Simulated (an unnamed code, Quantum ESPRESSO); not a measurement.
# BaLiCl3 (Pm-3m): what goes wrong in a phonon run

What do faulty inputs do to a phonon run on BaLiCl3 (Pm-3m)?

Program: Quantum ESPRESSO 7.5. Level of theory: DFT PBEsol, scalar-relativistic, plane waves, GBRV ultrasoft pseudopotentials. Results are calculated unless marked as measured.

The structure was built from a prototype and need not be the compound's stable phase.

**1. Starting point**

The structure is cubic, space group Pm-3m (No. 221). Conventional cell: a = 4.792 Å, b = 4.792 Å, c = 4.792 Å, α = 90.00°, β = 90.00°, γ = 90.00°. Ba has 12 Cl at 3.39 Å nearest. Nearest to Li lie 6 Cl at 2.40 Å. Cl has 2 Li at 2.40 Å and 4 Ba at 3.39 Å nearest. Farther neighbours and most contacts between anions are not listed.

**2. Ground state**

Perturbation theory inherits every error of the wavefunctions, so the threshold is set near the limit of the arithmetic. With a gap, occupations are fixed, which also allows the response to an electric field.

Input file scf.in:

```
&CONTROL
  calculation = 'scf'
  prefix      = 'x'
  outdir      = './tmp'
  pseudo_dir  = './pseudo'
  tprnfor     = .true.
  tstress     = .true.
/
&SYSTEM
  ibrav       = 0
  nat         = 5
  ntyp        = 3
  ecutwfc     = 45.0
  ecutrho     = 270.0
  occupations = 'fixed'
  nbnd        = 19
/
&ELECTRONS
  conv_thr         = 1.0d-12
  mixing_beta      = 0.7
  electron_maxstep = 100
/
ATOMIC_SPECIES
 Ba    137.3270  Ba.upf
 Li      6.9400  Li.upf
 Cl     35.4500  Cl.upf
CELL_PARAMETERS angstrom
     4.792114669    0.000000000    0.000000000
     0.000000000    4.792114669    0.000000000
     0.000000000    0.000000000    4.792114669
ATOMIC_POSITIONS crystal
 Ba     0.000000000   0.000000000   0.000000000
 Li     0.500000000   0.500000000   0.500000000
 Cl     0.000000000   0.500000000   0.500000000
 Cl     0.500000000   0.500000000   0.000000000
 Cl     0.500000000   0.000000000   0.500000000
K_POINTS automatic
 6 6 6 0 0 0
```

Run with:

```bash
$ OMP_NUM_THREADS=1 mpirun -n 4 pw.x -nk 4 -in scf.in > scf.out
```

Log:

```text
[banners, grids, parts of the stress and lines that vanish by symmetry left out]
Program PWSCF v.7.5
     Message from routine setup:
     using ibrav=0 with symmetry is DISCOURAGED, use correct ibrav instead
[...]
kinetic-energy cutoff     =      45.0000  Ry
     charge density cutoff     =     270.0000  Ry
     scf convergence threshold =      1.0E-12
[...]
Exchange-correlation= SLA  PW   PSX  PSC
                           (   1   4  10   8   0   0   0)
[...]
48 Sym. Ops., with inversion, found
[...]
number of k points=    20
[...]
End of self-consistent calculation
[...]
highest occupied, lowest unoccupied level (ev):     4.7144    8.8599
!    total energy              =    -184.97109211 Ry
[...]
convergence has been achieved in  11 iterations
[...]
atom    1 type  1   force =     0.00000000    0.00000000    0.00000000
     atom    2 type  2   force =     0.00000000    0.00000000    0.00000000
     atom    3 type  3   force =     0.00000000    0.00000000    0.00000000
     atom    4 type  3   force =     0.00000000    0.00000000    0.00000000
     atom    5 type  3   force =     0.00000000    0.00000000    0.00000000
     Total force =     0.000000     Total SCF correction =     0.000000
[...]
total   stress  (Ry/bohr**3)                   (kbar)     P=        1.17
[...]
XML data file, charge density, pseudopotentials, collected wavefunctions

   JOB DONE.
```

Run time: 16 s. Hardware: 4 MPI ranks of Arm Neoverse V1, shared host.

This step gave:

```
volume per atom   : 22.01 Å³
pressure          : 0.1170 GPa
gap on the k-mesh : 4.145 eV
```

The cell stands at 0.12 GPa, close enough for phonons.

**3. Zone-centre response**

At q = 0 one unit cell holds all displacements; symmetry groups them into irreducible representations that are solved one by one. The response to a field gives ε∞ and the Born charges, which polar modes need.

Input file ph.in:

```
phonons
&INPUTPH
  prefix = 'x'
  outdir = './tmp'
  fildyn = 'g.dyn'
  tr2_ph = 1.0d-18
  epsil  = .true.
/
0.000000000 0.000000000 0.000000000
```

Run with:

```bash
$ OMP_NUM_THREADS=1 mpirun -n 4 ph.x -nk 4 -in ph.in > ph.out
```

Log:

```text
[banners, grids, parts of the stress and lines that vanish by symmetry left out]
[banner, memory and clock lines left out]
Program PHONON v.7.5

     ./tmp/x.save/

     IMPORTANT: XC functional enforced from input :
     Exchange-correlation= PBESOL
                           (   1   4  10   8   0   0   0)
     Any further DFT definition will be discarded
     Please, verify this is what you really want

     G-vector sticks info

     negative rho (up, down):  1.347E-01 0.000E+00
     Reading collected, re-writing distributed wavefunctions in ./tmp/

     Number and degeneracy of irreps per q-point
       N         xq(1)         xq(2)         xq(3)   N irreps
       1   0.000000000   0.000000000   0.000000000       5
        3   3   3   3   3

     Calculation of q =    0.0000000   0.0000000   0.0000000

     phonons

     bravais-lattice index     =            0
     lattice parameter (alat)  =       9.0558  a.u.
     unit-cell volume          =     742.6398 (a.u.)^3
     number of atoms/cell      =            5
     number of atomic types    =            3
     kinetic-energy cut-off    =      45.0000  Ry
     charge density cut-off    =     270.0000  Ry
     convergence threshold     =      1.0E-18
     beta                      =       0.7000
     number of iterations used =            4
     Exchange-correlation= PBESOL
                           (   1   4  10   8   0   0   0)

     celldm(1)=    9.05578  celldm(2)=    0.00000  celldm(3)=    0.00000
     celldm(4)=    0.00000  celldm(5)=    0.00000  celldm(6)=    0.00000

     crystal axes: (cart. coord. in units of alat)
               a(1) = (  1.0000  0.0000  0.0000 )
               a(2) = (  0.0000  1.0000  0.0000 )
               a(3) = (  0.0000  0.0000  1.0000 )

     reciprocal axes: (cart. coord. in units 2 pi/alat)
               b(1) = (  1.0000  0.0000  0.0000 )
               b(2) = (  0.0000  1.0000  0.0000 )
               b(3) = (  0.0000  0.0000  1.0000 )

     Atoms inside the unit cell:

     Cartesian axes

     site n.  atom      mass           positions (alat units)
        1  Ba    137.3270   tau(    1) = (    0.00000    0.00000    0.00000  )
        2  Li      6.9400   tau(    2) = (    0.50000    0.50000    0.50000  )
        3  Cl     35.4500   tau(    3) = (    0.00000    0.50000    0.50000  )
        4  Cl     35.4500   tau(    4) = (    0.50000    0.50000    0.00000  )
        5  Cl     35.4500   tau(    5) = (    0.50000    0.00000    0.50000  )

     Computing dynamical matrix for
                    q = (   0.0000000   0.0000000   0.0000000 )

     49 Sym.Ops. (with q -> -q+G )

     G cutoff =  560.8622  (  55515 G-vectors)     FFT grid: ( 48, 48, 48)
     G cutoff =  373.9081  (  30215 G-vectors)  smooth grid: ( 40, 40, 40)
     number of k points=    20
                       cart. coord. in units 2pi/alat
        k(    1) = (   0.0000000   0.0000000   0.0000000), wk =   0.0092593
        k(    2) = (   0.0000000   0.0000000   0.1666667), wk =   0.0555556
        k(    3) = (   0.0000000   0.0000000   0.3333333), wk =   0.0555556
        [... further k-points left out ...]

     PseudoPot. # 1 for Ba read from file:
     ./pseudo/Ba.upf
     Pseudo is Ultrasoft + core correction, Zval = 10.0

     PseudoPot. # 2 for Li read from file:
     ./pseudo/Li.upf
     Pseudo is Ultrasoft, Zval =  3.0

     PseudoPot. # 3 for Cl read from file:
     ./pseudo/Cl.upf
     Pseudo is Ultrasoft + core correction, Zval =  7.0

     Mode symmetry, O_h (m-3m)  point group:

     Electric field:
     Dielectric constant
     Born effective charges as d Force / d E

     Atomic displacements:
     There are    5 irreducible representations

     Representation     1      3 modes -  To be done

     Representation     2      3 modes -  To be done

     Representation     3      3 modes -  To be done

     Representation     4      3 modes -  To be done

     Representation     5      3 modes -  To be done

     Alpha used in Ewald sum =   2.5000

     negative rho (up, down):  1.347E-01 0.000E+00

     Electric Fields Calculation

      thresh= 1.000E-02 alpha_mix =  0.700 |ddv_scf|^2 =  8.814E-08

      [... iterations left out ...]
      thresh= 1.123E-10 alpha_mix =  0.700 |ddv_scf|^2 =  8.684E-20

     End of electric fields calculation

          Dielectric constant in cartesian axis

          (       3.559283415       0.000000000       0.000000000 )
          (       0.000000000       3.559283415       0.000000000 )
          (       0.000000000       0.000000000       3.559283415 )

          Effective charges (d Force / dE) in cartesian axis without acoustic sum rule applied (asr)

           atom    1  Ba    Mean Z*:        2.91709
      Ex  (        2.91709        0.00000        0.00000 )
      Ey  (        0.00000        2.91709        0.00000 )
      Ez  (        0.00000        0.00000        2.91709 )
           atom    2  Li    Mean Z*:        1.11151
      Ex  (        1.11151        0.00000        0.00000 )
      Ey  (        0.00000        1.11151        0.00000 )
      Ez  (        0.00000        0.00000        1.11151 )
           atom    3  Cl    Mean Z*:       -1.34558
      Ex  (       -1.23068        0.00000        0.00000 )
      Ey  (        0.00000       -1.40303        0.00000 )
      Ez  (        0.00000        0.00000       -1.40303 )
           atom    4  Cl    Mean Z*:       -1.34558
      Ex  (       -1.40303        0.00000        0.00000 )
      Ey  (        0.00000       -1.40303        0.00000 )
      Ez  (        0.00000        0.00000       -1.23068 )
           atom    5  Cl    Mean Z*:       -1.34558
      Ex  (       -1.40303        0.00000        0.00000 )
      Ey  (        0.00000       -1.23068        0.00000 )
      Ez  (        0.00000        0.00000       -1.40303 )

          Effective charges Sum: Mean:       -0.00813
             -0.00813        0.00000        0.00000
              0.00000       -0.00813        0.00000
              0.00000        0.00000       -0.00813

          Effective charges (d Force / dE) in cartesian axis with asr applied:
           atom    1  Ba    Mean Z*:        2.91872
      E*x (        2.91872        0.00000        0.00000 )
      E*y (        0.00000        2.91872        0.00000 )
      E*z (        0.00000        0.00000        2.91872 )
           atom    2  Li    Mean Z*:        1.11313
      E*x (        1.11313        0.00000        0.00000 )
      E*y (        0.00000        1.11313        0.00000 )
      E*z (        0.00000        0.00000        1.11313 )
           atom    3  Cl    Mean Z*:       -1.34395
      E*x (       -1.22905        0.00000        0.00000 )
      E*y (        0.00000       -1.40140        0.00000 )
      E*z (        0.00000        0.00000       -1.40140 )
           atom    4  Cl    Mean Z*:       -1.34395
      E*x (       -1.40140        0.00000        0.00000 )
      E*y (        0.00000       -1.40140        0.00000 )
      E*z (        0.00000        0.00000       -1.22905 )
           atom    5  Cl    Mean Z*:       -1.34395
      E*x (       -1.40140        0.00000        0.00000 )
      E*y (        0.00000       -1.22905        0.00000 )
      E*z (        0.00000        0.00000       -1.40140 )

     Representation #   1 modes #   1   2   3

     Self-consistent Calculation

      thresh= 1.000E-02 alpha_mix =  0.700 |ddv_scf|^2 =  2.853E-07

      [... iterations left out ...]
      thresh= 3.970E-10 alpha_mix =  0.700 |ddv_scf|^2 =  2.555E-19

     End of self-consistent calculation

     Convergence has been achieved

     Representation #   2 modes #   4   5   6

     Self-consistent Calculation

      thresh= 1.000E-02 alpha_mix =  0.700 |ddv_scf|^2 =  4.965E-08

      [... iterations left out ...]
      thresh= 1.439E-10 alpha_mix =  0.700 |ddv_scf|^2 =  1.513E-19

     End of self-consistent calculation

     Convergence has been achieved

     Representation #   3 modes #   7   8   9

     Self-consistent Calculation

      thresh= 1.000E-02 alpha_mix =  0.700 |ddv_scf|^2 =  2.069E-07

      [... iterations left out ...]
      thresh= 5.377E-10 alpha_mix =  0.700 |ddv_scf|^2 =  5.491E-19

     End of self-consistent calculation

     Convergence has been achieved

     Representation #   4 modes #  10  11  12

     Self-consistent Calculation

      thresh= 1.000E-02 alpha_mix =  0.700 |ddv_scf|^2 =  3.042E-07

      [... iterations left out ...]
      thresh= 1.622E-10 alpha_mix =  0.700 |ddv_scf|^2 =  2.614E-20

     End of self-consistent calculation

     Convergence has been achieved

     Representation #   5 modes #  13  14  15

     Self-consistent Calculation

      thresh= 1.000E-02 alpha_mix =  0.700 |ddv_scf|^2 =  9.248E-08

      [... iterations left out ...]
      thresh= 5.477E-10 alpha_mix =  0.700 |ddv_scf|^2 =  2.058E-19

     End of self-consistent calculation

     Convergence has been achieved

     Number of q in the star =    1
     List of q in the star:
          1   0.000000000   0.000000000   0.000000000

          Dielectric constant in cartesian axis

          (       3.559283415       0.000000000       0.000000000 )
          (       0.000000000       3.559283415       0.000000000 )
          (       0.000000000       0.000000000       3.559283415 )

          Effective charges (d Force / dE) in cartesian axis without acoustic sum rule applied (asr)

           atom    1  Ba    Mean Z*:        2.91709
      Ex  (        2.91709        0.00000        0.00000 )
      Ey  (        0.00000        2.91709        0.00000 )
      Ez  (        0.00000        0.00000        2.91709 )
           atom    2  Li    Mean Z*:        1.11151
      Ex  (        1.11151        0.00000        0.00000 )
      Ey  (        0.00000        1.11151        0.00000 )
      Ez  (        0.00000        0.00000        1.11151 )
           atom    3  Cl    Mean Z*:       -1.34558
      Ex  (       -1.23068        0.00000        0.00000 )
      Ey  (        0.00000       -1.40303        0.00000 )
      Ez  (        0.00000        0.00000       -1.40303 )
           atom    4  Cl    Mean Z*:       -1.34558
      Ex  (       -1.40303        0.00000        0.00000 )
      Ey  (        0.00000       -1.40303        0.00000 )
      Ez  (        0.00000        0.00000       -1.23068 )
           atom    5  Cl    Mean Z*:       -1.34558
      Ex  (       -1.40303        0.00000        0.00000 )
      Ey  (        0.00000       -1.23068        0.00000 )
      Ez  (        0.00000        0.00000       -1.40303 )

          Effective charges Sum: Mean:       -0.00813
             -0.00813        0.00000        0.00000
              0.00000       -0.00813        0.00000
              0.00000        0.00000       -0.00813

          Effective charges (d Force / dE) in cartesian axis with asr applied:
           atom    1  Ba    Mean Z*:        2.91872
      E*x (        2.91872        0.00000        0.00000 )
      E*y (        0.00000        2.91872        0.00000 )
      E*z (        0.00000        0.00000        2.91872 )
           atom    2  Li    Mean Z*:        1.11313
      E*x (        1.11313        0.00000        0.00000 )
      E*y (        0.00000        1.11313        0.00000 )
      E*z (        0.00000        0.00000        1.11313 )
           atom    3  Cl    Mean Z*:       -1.34395
      E*x (       -1.22905        0.00000        0.00000 )
      E*y (        0.00000       -1.40140        0.00000 )
      E*z (        0.00000        0.00000       -1.40140 )
           atom    4  Cl    Mean Z*:       -1.34395
      E*x (       -1.40140        0.00000        0.00000 )
      E*y (        0.00000       -1.40140        0.00000 )
      E*z (        0.00000        0.00000       -1.22905 )
           atom    5  Cl    Mean Z*:       -1.34395
      E*x (       -1.40140        0.00000        0.00000 )
      E*y (        0.00000       -1.22905        0.00000 )
      E*z (        0.00000        0.00000       -1.40140 )

     Diagonalizing the dynamical matrix

     q = (    0.000000000   0.000000000   0.000000000 )

 **************************************************************************
     freq (    1) =      -0.577681 [THz] =     -19.269371 [cm-1]
     freq (    2) =      -0.577681 [THz] =     -19.269371 [cm-1]
     freq (    3) =      -0.577681 [THz] =     -19.269371 [cm-1]
     freq (    4) =       1.200441 [THz] =      40.042409 [cm-1]
     freq (    5) =       1.200441 [THz] =      40.042409 [cm-1]
     freq (    6) =       1.200441 [THz] =      40.042409 [cm-1]
     freq (    7) =       2.722468 [THz] =      90.811769 [cm-1]
     freq (    8) =       2.722468 [THz] =      90.811769 [cm-1]
     freq (    9) =       2.722468 [THz] =      90.811769 [cm-1]
     freq (   10) =       5.406577 [THz] =     180.344008 [cm-1]
     freq (   11) =       5.406577 [THz] =     180.344008 [cm-1]
     freq (   12) =       5.406577 [THz] =     180.344008 [cm-1]
     freq (   13) =      10.033326 [THz] =     334.675719 [cm-1]
     freq (   14) =      10.033326 [THz] =     334.675719 [cm-1]
     freq (   15) =      10.033326 [THz] =     334.675719 [cm-1]
 **************************************************************************

     Mode symmetry, O_h (m-3m)  point group:

     freq (   1-   3) =        -19.3  [cm-1]   --> T_1u G_15  G_4- I
     freq (   4-   6) =         40.0  [cm-1]   --> T_1u G_15  G_4- I
     freq (   7-   9) =         90.8  [cm-1]   --> T_2u G_25  G_5-
     freq (  10-  12) =        180.3  [cm-1]   --> T_1u G_15  G_4- I
     freq (  13-  15) =        334.7  [cm-1]   --> T_1u G_15  G_4- I
```

It took 10 min on 4 MPI ranks; 41 min of CPU time.

Read from the output:

```
miss of the charge sum rule                                       : 0.008140 e
largest acoustic frequency at the zone centre before the sum rule : -19.27 cm⁻¹
highest optical zone-centre mode (no LO-TO term)                  : 334.7 cm⁻¹
lowest optical zone-centre mode                                   : 40.04 cm⁻¹
mean high-frequency dielectric constant                           : 3.559
largest Born charge in size (third of the trace)                  : 2.917 e
```

(Part 1 of 2 ends here.)

[Host names and launcher messages were left out of these logs when they were recorded.]

[Logs are printed without paths, hosts, clocks, repeated set-up lines and the standing remarks that a program may print on its own settings, such as how far it seeks lower states.]

[Hosts, paths, dates, database ids (printed as entryN), source tags and the programs' standing remarks are cut or masked in the printed files.]
